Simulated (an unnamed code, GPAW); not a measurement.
## Cl-GeGe-Cl chair bilayer, AA: simulated STM images

What would a tunnelling microscope show on Cl-GeGe-Cl chair bilayer, AA?

Program: GPAW 26.7.0 and the unnamed code. Level of theory: unnamed-code plane waves; layer without images along its normal, relaxation of atoms and in-plane cell, with D3(BJ) dispersion, in the first sound run; inputs show where later runs differ. Results are calculated unless marked as measured.

Report form: the programs' logs are mostly left out.

### Step 1. The starting structure

The cell holds 8 atoms: 4 Cl and 4 Ge. Its edges and angles: a = 3.960 Å, b = 3.960 Å, c = 31.580 Å, α = 90.0°, β = 90.0°, γ = 120.0°. Regions: layer 1: Cl-GeGe-Cl chair, 4 atoms (2 Cl and 2 Ge); layer 2: Cl-GeGe-Cl chair, 4 atoms (2 Cl and 2 Ge). Vacuum lies along c.

Coordinates:

```cif
data_structure
_symmetry_space_group_name_H-M 'P 1'
_symmetry_Int_Tables_number 1
_cell_length_a 3.9600
_cell_length_b 3.9600
_cell_length_c 31.5800
_cell_angle_alpha 90.000
_cell_angle_beta 90.000
_cell_angle_gamma 120.000
_cell_volume 428.88
loop_
_atom_site_label
_atom_site_type_symbol
_atom_site_fract_x
_atom_site_fract_y
_atom_site_fract_z
_atom_site_occupancy
Cl1 Cl 0.66667 0.33333 0.28499 1
Ge2 Ge 0.66667 0.33333 0.35529 1
Ge3 Ge 0.33333 0.66667 0.38062 1
Cl4 Cl 0.33333 0.66667 0.45092 1
Cl5 Cl 0.66667 0.33333 0.54908 1
Ge6 Ge 0.66667 0.33333 0.61938 1
Ge7 Ge 0.33333 0.66667 0.64471 1
Cl8 Cl 0.33333 0.66667 0.71501 1
```

### Step 2. Relaxing the atoms

The atoms are relaxed first, since the surface dipole, and with it the work function, follows the positions of the outer layers.

The input, input.yaml:

```yaml
crystal:
  lattice:
    - [3.96, 0.0, 0.0]
    - [-1.98, 3.429460599, 0.0]
    - [0.0, 0.0, 31.5800000011]
  atoms:
    - { symbol: Cl, position: [0.6666666667, 0.3333333333, 0.2849905003] }
    - { symbol: Ge, position: [0.6666666667, 0.3333333333, 0.3552881571] }
    - { symbol: Ge, position: [0.3333333333, 0.6666666667, 0.380620646] }
    - { symbol: Cl, position: [0.3333333333, 0.6666666667, 0.4509183027] }
    - { symbol: Cl, position: [0.6666666667, 0.3333333333, 0.5490816973] }
    - { symbol: Ge, position: [0.6666666667, 0.3333333333, 0.619379354] }
    - { symbol: Ge, position: [0.3333333333, 0.6666666667, 0.6447118429] }
    - { symbol: Cl, position: [0.3333333333, 0.6666666667, 0.7150094997] }
  periodic: [true, true, false]
kpoints:
  mp_grid: { grid: [9, 9, 1] }
hamiltonian:
  xc: pbe
  dispersion: d3bj
scf:
  occupations: { method: fermi_dirac, width: 0.05 }
relax:
  f_tol: 0.01
  max_steps: 90
  cell: {}
```

The run is started by

```bash
> dft run input.yaml --threads 4 --pin off --max-ram 8192MiB --backend cpu --events-out ev --progress --plain --runs-dir out
```

Wall time 35 s (4 threads of Intel Xeon Platinum 8488C (Sapphire Rapids), shared host); peak memory 1.5 GiB.

Step by step:

| step | energy less that of the first step (eV) | largest force component (eV/Å) | volume (Å³) |
| --- | --- | --- | --- |
| 1 | 0.0000 | 0.7401 | 692.07 |
| 2 | -0.2323 | 0.3993 | 742.76 |
| 3 | -0.2862 | 0.1553 | 765.83 |
| 4 | -0.2964 | 0.0134 | 759.82 |
| 5 | -0.2967 | 0.0100 | 758.14 |
| 6 | -0.2967 | 0.0088 | 757.77 |
| 7* | -0.2994 | 0.0087 | 757.77 |

Relaxation steps marked * repeat the geometry before them on a plane-wave basis chosen anew for their cell, so energy and pressure can jump there.

Forces are held to the 12 operations that the run works with; a distortion that breaks them can't arise in this run.

| cell as run | before | after | change |
| --- | --- | --- | --- |
| a (Å) | 3.960 | 4.144 | +4.6 % |
| b (Å) | 3.960 | 4.144 | +4.6 % |

The atoms that moved most (Å, along periodic axes as changes of fractional coordinates times the final cell, across vacuum about the mean position):

| atom | dx | dy | dz | length |
| --- | --- | --- | --- | --- |
| Cl1 | 0.000 | 0.000 | 0.342 | 0.342 |
| Cl8 | 0.000 | 0.000 | -0.342 | 0.342 |
| Ge2 | 0.000 | 0.000 | 0.300 | 0.300 |
| Ge7 | 0.000 | 0.000 | -0.300 | 0.300 |
| Ge3 | 0.000 | 0.000 | 0.193 | 0.193 |
| Ge6 | 0.000 | 0.000 | -0.193 | 0.193 |
| Cl5 | 0.000 | 0.000 | -0.151 | 0.151 |
| Cl4 | 0.000 | 0.000 | 0.151 | 0.151 |

This step gave:

| Item | Value |
| --- | --- |
| free energy | -21503.6758 eV |
| smearing term TS | 0.003088 eV |
| gap by band count | 0.1598 eV |
| symmetry operations | 12 |

The relaxation lowered the energy of the cell by 0.299 eV.

### Step 3. Plane waves, PBE

The work function is the vacuum plateau of the electrostatic potential less the Fermi level; a dipole layer lets the two faces have plateaus of their own.

This step: GPAW, PAW setups; slab in vacuum (GPAW 26.7.0).

The cell differs from the one that the last finished run ended in (c 50.960 → 30.896 Å).

The input, run.py:

```python
import json
import numpy as np
from ase import Atoms
from ase.dft.stm import STM
from gpaw import GPAW, PW

slab = Atoms(
    ['Cl', 'Ge', 'Ge', 'Cl', 'Cl', 'Ge', 'Ge', 'Cl'],
    positions=[
        [2.07186, 1.19619, 9.00000],
        [2.07186, 1.19619, 11.17837],
        [-0.00000, 2.39238, 11.87148],
        [-0.00000, 2.39238, 14.04942],
        [2.07186, 1.19619, 16.84711],
        [2.07186, 1.19619, 19.02505],
        [-0.00000, 2.39238, 19.71816],
        [-0.00000, 2.39238, 21.89654]],
    cell=[[4.14372, -0.0, -0.0], [-2.07186, 3.58856, 0.0], [-0.0, 0.0, 30.8965]],
    pbc=[True, True, False])

slab.calc = GPAW(mode=PW(400), xc='PBE', kpts={'size': (9, 9, 1), 'gamma': True},
                 occupations={'name': 'fermi-dirac', 'width': 0.05}, nbands='140%',
                 convergence={'density': 1e-05}, maxiter=200,
                 poissonsolver={'dipolelayer': 'xy'},
                 symmetry={'tolerance': 1e-3}, txt='slab.txt')
result = {}
energy = slab.get_potential_energy()
fermi = slab.calc.get_fermi_level()
v = slab.calc.get_electrostatic_potential().mean((0, 1)) - fermi
n = slab.calc.get_pseudo_density().mean((0, 1))
L = slab.cell[2, 2]
z = np.arange(len(v)) * L / len(v)
low, high = slab.positions[:, 2].min(), slab.positions[:, 2].max()
below, above = np.interp([low - 6.8, high + 6.8], z, v)
slopes = [np.interp(x, z, np.gradient(v, z)) for x in (low - 6.8, high + 6.8)]
eps = np.array([[slab.calc.get_eigenvalues(k, s) for k in range(len(slab.calc.get_ibz_k_points()))]
                for s in range(slab.calc.get_number_of_spins())]) - fermi
top, bottom = eps[eps < 0].max(), eps[eps > 0].min()
dipole = slab.get_dipole_moment()[2]
print(f'energy {energy:.4f} eV, Fermi level {fermi:.4f} eV, dipole {dipole:.5f} e A')
print(f'potential 6.8 A off the faces, from the Fermi level: lower {below:.4f} eV, upper {above:.4f} eV')
print(f'slope of the potential there: lower {slopes[0]:.5f}, upper {slopes[1]:.5f} eV/A')
print(f'nearest levels on the mesh: {top:.4f} and {bottom:.4f} eV')
print('magnetic moment', round(slab.get_magnetic_moment(), 3))
result.update(energy=energy, fermi=fermi, dipole=dipole, below=below, above=above, slopes=slopes, edges=[top, bottom],
              z=z.tolist(), v=v.tolist(), n=n.tolist(), positions=slab.positions.tolist(),
              forces=slab.get_forces(apply_constraint=False).tolist(), moments=slab.get_magnetic_moments().tolist())

# Images need the states of the whole zone, up to time reversal
slab.calc = slab.calc.fixed_density(symmetry={'point_group': False}, txt='states.txt',
                                    convergence={'bands': 'CBM+1.3'})
stm = STM(slab)
result['stm'] = []
for bias in [-1.0, 1.0]:
    height = high + 3.5
    current = stm.get_averaged_current(bias, height)
    x, y, h = stm.scan(bias, current)
    i, f = divmod(height / L * stm.ldos.shape[2], 1)
    I = abs((1 - f) * stm.ldos[:, :, int(i)] + f * stm.ldos[:, :, int(i) + 1])
    print(f'bias {bias} V: mean current at 3.5 A {current:.4e}, corrugation {np.ptp(h):.4f} A')
    result['stm'].append(dict(bias=bias, current=current, h=(h - high).tolist(), I=I.tolist()))
json.dump(result, open('result.json', 'w'))
```

The run is started by

```bash
> OMP_NUM_THREADS=1 OPENBLAS_NUM_THREADS=1 python run.py
```

This step gave:

```yaml
dipole_along_the_normal: 0.004824 e·Å
levels_nearest_the_fermi_level_on_the_mesh: -0.1159, 0.07839 eV from the Fermi level
upper_work_function: 6.043 eV
lower_work_function: 6.055 eV
corrugation_minus_1: 0.6631 Å
corrugation_1: 0.3770 Å
```

The electrostatic potential energy of an electron (without an applied field's), less the Fermi level, planar mean oscillates, so the rows of the table below give means over windows of 1 Å about each position, cut where the curve ends. Its maxima inside the range that stand out by 2 % of the span (Å: eV): 9.9: 2.85, 13.1: 2.81, 15.4: 5.56, 17.8: 2.81, 21.0: 2.84. Its minima: 9.0: -7.60, 11.4: -13.5, 14.1: -7.64, 16.8: -7.65, 19.5: -13.5, 21.9: -7.61.

Table of electrostatic potential energy of an electron (without an applied field's), less the Fermi level, planar mean by z; means over each step:

| z (Å) | electrostatic potential energy of an electron (without an applied field's), less the Fermi level, planar mean (eV) |
| --- | --- |
| 0 | 6.05 |
| 1 | 6.05 |
| 2 | 6.05 |
| 3 | 6.05 |
| 4 | 6.05 |
| 5 | 6.05 |
| 6 | 6.05 |
| 7 | 6.01 |
| 8 | 4.63 |
| 9 | -3.90 |
| 10 | 1.74 |
| 11 | -8.89 |
| 12 | -9.49 |
| 13 | 1.63 |
| 14 | -3.96 |
| 15 | 4.23 |
| 16 | 3.57 |
| 17 | -3.73 |
| 18 | 1.24 |
| 19 | -10.6 |
| 20 | -7.54 |
| 21 | 1.70 |
| 22 | -3.66 |
| 23 | 5.04 |
| 24 | 6.01 |
| 25 | 6.04 |
| 26 | 6.04 |
| 27 | 6.04 |
| 28 | 6.04 |
| 29 | 6.04 |
| 30 | 6.04 |

The pseudo valence density, planar mean oscillates, so the rows of the table below give means over windows of 1 Å about each position, cut where the curve ends. Its maxima inside the range that stand out by 2 % of the span (Å: e/Å³): 8.8: 0.318, 9.2: 0.319, 10.7: 0.199, 11.6: 0.312, 12.2: 0.199, 13.7: 0.314, 17.2: 0.314, 18.7: 0.199, 19.3: 0.312, 20.2: 0.199, 21.7: 0.319, 22.1: 0.318. Its minima: 9.0: 0.300, 10.1: 0.113, 11.2: 0.132, 12.0: 0.138, 12.9: 0.110, 15.4: 0.0296, 18.0: 0.110, 18.9: 0.138, 19.7: 0.132, 20.8: 0.113, 21.9: 0.300.

Pseudo valence density, planar mean against z; means over each step:

z (Å), pseudo valence density, planar mean (e/Å³) and a bar:
```
        5      0.000 
        6      0.000 
        7      0.003 
        8      0.090 #########
        9      0.296 ##############################
       10      0.154 ################
       11      0.190 ###################
       12      0.194 ####################
       13      0.149 ###############
       14      0.297 ##############################
       15      0.107 ###########
       16      0.131 #############
       17      0.291 #############################
       18      0.145 ###############
       19      0.207 #####################
       20      0.174 ##################
       21      0.168 #################
       22      0.293 ##############################
       23      0.066 #######
       24      0.002 
       25      0.000 
       26      0.000
```

Tip height over the top atom over a1 and a2. Sample bias -1 V, constant current at the mean current 3.5 Å over the top atom.

Ten even steps from '0' (2.94 Å) to '9' (3.60 Å):
```
78899999999999999887
88999999989999999887
89999998888999999877
89999987678999998878
99999765567999998778
99998632368999998789
99987522578999887788
99986535689998876788
99887667889998766789
99988788999976545679
99999999999765335679
99999999997653135679
99999999886530035688
99999998875310135788
99999998764333346789
89998887665555566788
88888777776666777778
88877788887778888777
77778898899998898877
67888999999999998887
```
Columns: a1 from 0 to 0.95; rows upwards: a2 from 0 to 0.95.

Local density of states summed over the bias window over a1 and a2. Sample bias -1 V, constant height 3.5 Å over the top atom.

Ten even steps from '0' (1.10 × 1e-8 arbitrary) to '9' (6.76 × 1e-8 arbitrary):
```
45678988888888987654
56789988767889987655
67899876556789987655
78998754345789987555
89987532235789986556
88875310135788875457
78864200246887754457
88753212357887543457
88654334568875433457
88765556788753212357
88877778887531001357
88888888875310001357
78999987753100001357
89999987542000002457
88888875431000013457
77777654332111233456
66665544443333444455
55555555555555555555
44555677777777776555
44567887888887887654
```
Columns: a1 from 0 to 0.95; rows upwards: a2 from 0 to 0.95.

Tip height over the top atom over a1 and a2. Sample bias 1 V, constant current at the mean current 3.5 Å over the top atom.

Values in Å, 12 rows by 16 columns, each cell a mean:
```
3.35 3.38 3.43 3.46 3.52 3.55 3.57 3.58 3.58 3.57 3.54 3.50 3.45 3.41 3.37 3.34
3.40 3.44 3.49 3.54 3.59 3.61 3.63 3.63 3.62 3.60 3.56 3.51 3.45 3.41 3.38 3.37
3.44 3.49 3.55 3.60 3.64 3.66 3.66 3.66 3.64 3.61 3.56 3.50 3.44 3.39 3.38 3.39
3.51 3.55 3.60 3.64 3.67 3.69 3.69 3.66 3.63 3.59 3.54 3.49 3.42 3.39 3.40 3.44
3.53 3.58 3.62 3.65 3.67 3.68 3.66 3.63 3.59 3.54 3.49 3.43 3.39 3.38 3.40 3.46
3.54 3.58 3.62 3.64 3.65 3.64 3.62 3.59 3.54 3.49 3.42 3.38 3.36 3.37 3.41 3.48
3.53 3.57 3.59 3.61 3.60 3.59 3.56 3.52 3.46 3.42 3.37 3.35 3.35 3.38 3.43 3.48
3.51 3.53 3.54 3.55 3.54 3.52 3.49 3.43 3.39 3.36 3.33 3.32 3.35 3.38 3.41 3.46
3.46 3.47 3.48 3.47 3.46 3.45 3.41 3.38 3.36 3.35 3.33 3.34 3.36 3.37 3.40 3.44
3.40 3.41 3.41 3.40 3.39 3.39 3.38 3.37 3.38 3.38 3.38 3.37 3.37 3.38 3.39 3.39
3.36 3.36 3.37 3.38 3.38 3.41 3.42 3.42 3.44 3.45 3.43 3.42 3.41 3.39 3.37 3.37
3.33 3.34 3.37 3.40 3.43 3.48 3.50 3.51 3.52 3.51 3.50 3.48 3.43 3.40 3.37 3.34
```
Columns: a1 from 0 to 0.95; rows upwards: a2 from 0 to 0.95.

Local density of states summed over the bias window over a1 and a2. Sample bias 1 V, constant height 3.5 Å over the top atom.

Ten even steps from '0' (1.83 × 1e-8 arbitrary) to '9' (4.45 × 1e-8 arbitrary):
```
00112234455443221100
01123455666554321100
11234567777654321100
12345678987654321000
22456899998654221001
23567999997653211011
34578999987543210012
34679999976432100012
35678998765321000012
45677877654310000013
34566665433210000123
34555554321100000112
33444433210000000012
22333222100000000012
22222211000000000011
11111110000000000011
11110000000110000000
00000011111211111000
00000112223322211000
00011223334333221100
```
Columns: a1 from 0 to 0.95; rows upwards: a2 from 0 to 0.95.

Force by atom:

| atom | x (eV/Å) | y (eV/Å) | z (eV/Å) | size |
| --- | --- | --- | --- | --- |
| Cl1 | 0.000 | 0.000 | -0.146 | 0.146 |
| Ge2 | 0.000 | 0.000 | 0.049 | 0.049 |
| Ge3 | 0.000 | 0.000 | -0.081 | 0.081 |
| Cl4 | 0.000 | 0.000 | 0.093 | 0.093 |
| Cl5 | 0.000 | 0.000 | -0.093 | 0.093 |
| Ge6 | 0.000 | 0.000 | 0.081 | 0.081 |
| Ge7 | 0.000 | 0.000 | -0.049 | 0.049 |
| Cl8 | 0.000 | 0.000 | 0.146 | 0.146 |

The potential is flat to 2.0e-4 eV/Å where it is read, so the vacuum is wide enough. The geometry is the other program's minimum (found with a dispersion term); here the largest force on a free atom is 0.15 eV/Å.

(Part 1 of 2 ends here.)

[Logs are printed without paths, hosts, clocks, repeated set-up lines and the standing remarks that a program may print on its own settings, such as how far it seeks lower states.]

[Hosts, paths, dates, database ids (printed as entryN), source tags and the programs' standing remarks are cut or masked in the printed files.]
